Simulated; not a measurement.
# The 1T-ZrS2 bilayer (AA) under a gate, part 2 of 2

How does the 1T-ZrS2 bilayer (AA) take up charge from its gate?

Plane-wave DFT, PBE-D3(BJ), built-in PAW (the session's first sound run).

So far. Step 10 (Gated layer, added electrons -6×10¹³ per cm²): Against the uncharged case this takes -5.14 V.

## (11) Gated layer, added electrons -10×10¹³ per cm² (continued)

The density of states has structure finer than the step of the table below, so its rows give means over 0.2 eV, whole bins alone (the curve runs from -3 to 1.99 eV). Peaks (eV: height): -2.98: 14.4, -2.49: 12.8, -2.46: 11.5, -2.29: 15.5, -2.19: 14.6, -2.13: 14.9, -1.83: 13.5.

The density of states by energy, zero at the Fermi level; means over each step:

energy (eV), density of states (states/eV a cell) and a bar:
```
     -2.8        6.2 ##################
     -2.6        7.2 #####################
     -2.4        9.5 ###########################
     -2.2       10.5 ##############################
     -2.0        7.1 ####################
     -1.8        5.7 ################
     -1.6        4.4 #############
     -1.4        5.5 ################
     -1.2        5.8 #################
     -1.0        5.7 ################
     -0.8        6.9 ####################
     -0.6        5.1 ###############
     -0.4        2.2 ######
     -0.2        2.1 ######
      0.0        2.0 ######
      0.2        0.1 
      0.4        0.0 
      0.6        0.0 
      0.8        0.0 
      1.0        0.5 #
      1.2        1.3 ####
      1.4        2.5 #######
      1.6        3.7 ###########
      1.8        4.0 ###########
```

Against the uncharged case this takes -8.18 V.

## (12) The series together

This step: plane-wave DFT, PBE-D3(BJ), built-in PAW; charging by gates.

The potential behind each gate is read from every run and counted from the uncharged case.

Voltage on the gate against the layer's Fermi level, from the uncharged case. Table of gate voltage by added electrons:

```csv
added electrons (10¹³ per cm²),gate voltage (V)
-10.00,-8.18
-6.00,-5.14
-3.00,-2.84
-1.00,-1.28
0.00,0
1.00,1.26
3.00,2.77
6.00,4.98
10.00,7.86
```

Charge step over voltage step between neighbouring densities. The total capacitance by added electrons:

```csv
added electrons (10¹³ per cm²),total capacitance (µF/cm²)
-8.00,2.10
-4.50,2.09
-2.00,2.05
-0.50,1.26
0.50,1.27
2.00,2.12
4.50,2.17
8.00,2.23
```

Work function of the face away from the gate. The work function of the far face by added electrons:

```csv
added electrons (1e13 /cm²),work function of the far face (eV)
-10.00,6.31
-6.00,6.37
-3.00,6.39
-1.00,6.37
0.00,5.89
1.00,5.42
3.00,5.42
6.00,5.42
10.00,5.42
```

By hand: 10¹³ electrons per cm² are 0.001 e/Å², which by Gauss's law end a field of 0.181 V/Å. At 10×10¹³ holes per cm² the field towards a gate is 1.810 V/Å, which over the 5 Å from the outer atoms would drop 9.05 V; the run needs 8.18 V.

## (13) Varying the input

This step: plane-wave DFT, PBE-D3(BJ), built-in PAW, but for the change named below.

A run with a changed input: it repeats the earlier run at 1 × 10¹³ added electrons per cm² with scf.convergence.dr2_threshold from 1e-10 to 1e-06 and magnetization to spin_polarized: true.

File input.yaml:

```yaml
crystal:
  lattice:
    - [3.6408520221, 0.0, 0.0]
    - [-1.8204260111, 3.1530703426, 0.0]
    - [0.0, 0.0, 47.968657843]
  atoms:
    - { symbol: S, position: [0.6666666667, 0.3333333333, 0.4096424808], spin: 1.0 }
    - { symbol: Zr, position: [0.0, 0.0, 0.4401171303], spin: -0.5 }
    - { symbol: S, position: [0.3333333333, 0.6666666667, 0.4705352223], spin: -4.0 }
    - { symbol: S, position: [0.6666666667, 0.3333333333, 0.5294647777], spin: 2.0 }
    - { symbol: Zr, position: [0.0, 0.0, 0.5598828697], spin: -4.0 }
    - { symbol: S, position: [0.3333333333, 0.6666666667, 0.5903575192], spin: 0.5 }
  periodic: [true, true, false]
  symmetry: { detect: true }
total_charge: -0.01148
kpoints:
  mp_grid: { grid: [48, 48, 1] }
hamiltonian:
  xc: pbe
  dispersion: d3bj
scf:
  occupations: { method: fermi_dirac, width: 0.02585 }
  convergence: { dr2_threshold: 1.0e-06 }
output:
  forces: true
  eigenvalues: true
  write_potential: true
  write_density: true
  volumetric_format: npy
external_charges:
  - { charge: 0, barrier: 10, axis: 3, height: 31.819, sigma: 0.25 }
  - { charge: 0.01148, axis: 3, height: 33.319, sigma: 0.5 }
magnetization:
  spin_polarized: true
```

Run with:

```sh
dft run input.yaml --threads 4 --pin off --max-ram 16384MiB --backend cpu --events-out ev --progress --plain --runs-dir out
```

Elapsed: 39 min, on 4 threads of Arm Neoverse N1, shared host; peak memory 8.1 GiB.

Numbers from this step:

* energy at zero smearing: -11987.0846 eV
* potential beyond the upper barrier and gate, less the barrier, from the Fermi level: 4.616 eV

```csv
quantity,this run,earlier run,difference
"potential beyond the upper barrier and gate, less the barrier, from the Fermi level (eV)",4.616,4.616,0
```

Nothing in the table moves by 0.01 in its unit. The run took 13 SCF cycles against 15.

## (14) Varying the input

This step: plane-wave DFT, PBE-D3(BJ), built-in PAW.

An input spoilt on purpose, to show how the run answers: it repeats the earlier run at 1 × 10¹³ added electrons per cm² with scf.occupations from method: fermi_dirac, width: 0.02585 removed, and scf.max_iter set to 60.

input.yaml, the sections that differ from step 13:

```yaml
crystal:
  lattice:
    - [3.6408520221, 0.0, 0.0]
    - [-1.8204260111, 3.1530703426, 0.0]
    - [0.0, 0.0, 47.968657843]
  atoms:
    - { symbol: S, position: [0.6666666667, 0.3333333333, 0.4096424808] }
    - { symbol: Zr, position: [0.0, 0.0, 0.4401171303] }
    - { symbol: S, position: [0.3333333333, 0.6666666667, 0.4705352223] }
    - { symbol: S, position: [0.6666666667, 0.3333333333, 0.5294647777] }
    - { symbol: Zr, position: [0.0, 0.0, 0.5598828697] }
    - { symbol: S, position: [0.3333333333, 0.6666666667, 0.5903575192] }
  periodic: [true, true, false]
  symmetry: { detect: true }
scf:
  convergence: { dr2_threshold: 1.0e-10 }
  max_iter: 60
# total_charge, kpoints, hamiltonian, output, external_charges: as in step 13
# magnetization: removed
```

Run time: 0.03 s. Hardware: 4 threads; peak memory 0.023 GiB.

The program refused the input before any cycle.

The program's message: “Error: YAML parse error: `scf.occupations.method` is required: fixed only where the cell keeps a band gap throughout the run, explicit beside scf.occupations.values (under evaluate: without them), els …”

The fault put into the input: no occupation method.

## (15) Summary of results

| Property | Result |
| --- | --- |
| gap with uncharged gates | 1.01 eV |
| gate voltage at 10×10¹³ holes per cm² | -8.18 V |
| gate voltage at 10×10¹³ electrons per cm² | +7.86 V |
| total capacitance near 8×10¹³ holes per cm² | 2.10 µF/cm² |

Putting 10×10¹³ holes per cm² on the layer takes -8.18 V on the gate; how far the Fermi level moves against the bands is taken for single layers without spin and with an even electron count alone. Between the first holes and the first electrons the voltage runs over 2.53 V: the drop across the plates for that charge, plus the way of the Fermi level through the region of the 1.01 eV gap. The zero of the voltage lies where the smearing puts the uncharged Fermi level. Plates 5 Å apart would give 1.77 µF/cm² in vacuum; the computed total runs from 1.3 to 2.23 µF/cm². A value over that of the plates means that the screening charge has its centre outside the outer atoms; a low density of states works the other way. Few carriers sample few k-points, so the slopes at the lowest densities depend on the mesh and on the temperature. The gates are charged sheets behind model barriers, not atoms. Spin-orbit coupling is left out.

[Logs are printed without paths, hosts, clocks, repeated set-up lines and the standing remarks that a program may print on its own settings, such as how far it seeks lower states.]

[Hosts, paths, dates, database ids (printed as entryN), source tags and the programs' standing remarks are cut or masked in the printed files.]

[Maps of the electrostatic potential energy from the program leave out the sawtooth potential of an applied field or a dipole correction, so their vacuum need not be flat; planar profiles and work functions include it.]
